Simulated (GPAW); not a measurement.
Records of electronic-structure calculations.

## N K ELNES/XANES of rock-salt (TiN)₁₋ₓ(TaN)ₓ at x = 1 from DFT

It takes space group Fm-3m (No. 225, cubic). The conventional cell has a = 4.340 Å, b = 4.340 Å, c = 4.340 Å, α = 90.00°, β = 90.00°, γ = 90.00°. Nearest to Ta lie 6 N at 2.17 Å. N has 6 Ta at 2.17 Å nearest. 16-atom rock-salt cell, 8 of 8 Ti sites taken by Ta at random, lattice constants typed for the ends and interpolated (Vegard). Farther neighbours and most contacts between anions are not listed.

| Property | Result |
| --- | --- |
| method | X-ray absorption from dipole matrix elements to empty bands, plane-wave PAW PBE (and 1 further level or step) |
| program | GPAW 26.7.0 |
| settings of one run | absorber element N, edge K, core hole XCH, cutoff 500 eV, 5×5×5 k-mesh, smearing width 0.1 eV, charge keyword -1 e, hole distance 6.138 Å, k mesh spectrum 6×6×6, empty bands 126, core width tabulated 0.1163 eV |
| cost | 3 runs, 3.5 min in all on 4 MPI ranks of AMD EPYC 9R14 (Zen 4), shared host (the runs of this entry) |
| absorber and edge | N K, atom 2 of the ground-state input (counted from 1) |
| surroundings | 6 Ta at 2.17 Å (octahedral) |
| highest intensity below 16 eV | 1.5 eV above the zero, height 2.39 |
| photon energy of the zero, with the added terms | 398.9 eV (raw 406.7 eV; uncertain by a few eV) |

The N K edge of atom 2, with 6 Ta at 2.17 Å (octahedral), has its highest intensity of the first 16 eV at 1.5 eV above the zero, near 400 eV in photon energy (uncertain by a few eV), 2.4 times the mean level of the first 20 eV (Gaussian full width 0.9 eV up to 4 eV, rising linearly to 3.5 eV at 25 eV). The holes are only 6.1 Å apart, so the shape is probably not converged with cell size; no larger cell was run here.

[Hosts, paths, dates, database ids (printed as entryN), source tags and the programs' standing remarks are cut or masked in the printed files.]

[Lists of maxima count a maximum above −3 eV only where it reaches 4 % of the highest in the window and stands out from its surroundings by 2 % of it (1.5 % where it reaches 55 %); shoulders and weaker maxima are passed over, and of the rest the first, up to two pre-edge ones and the few strongest are named.]
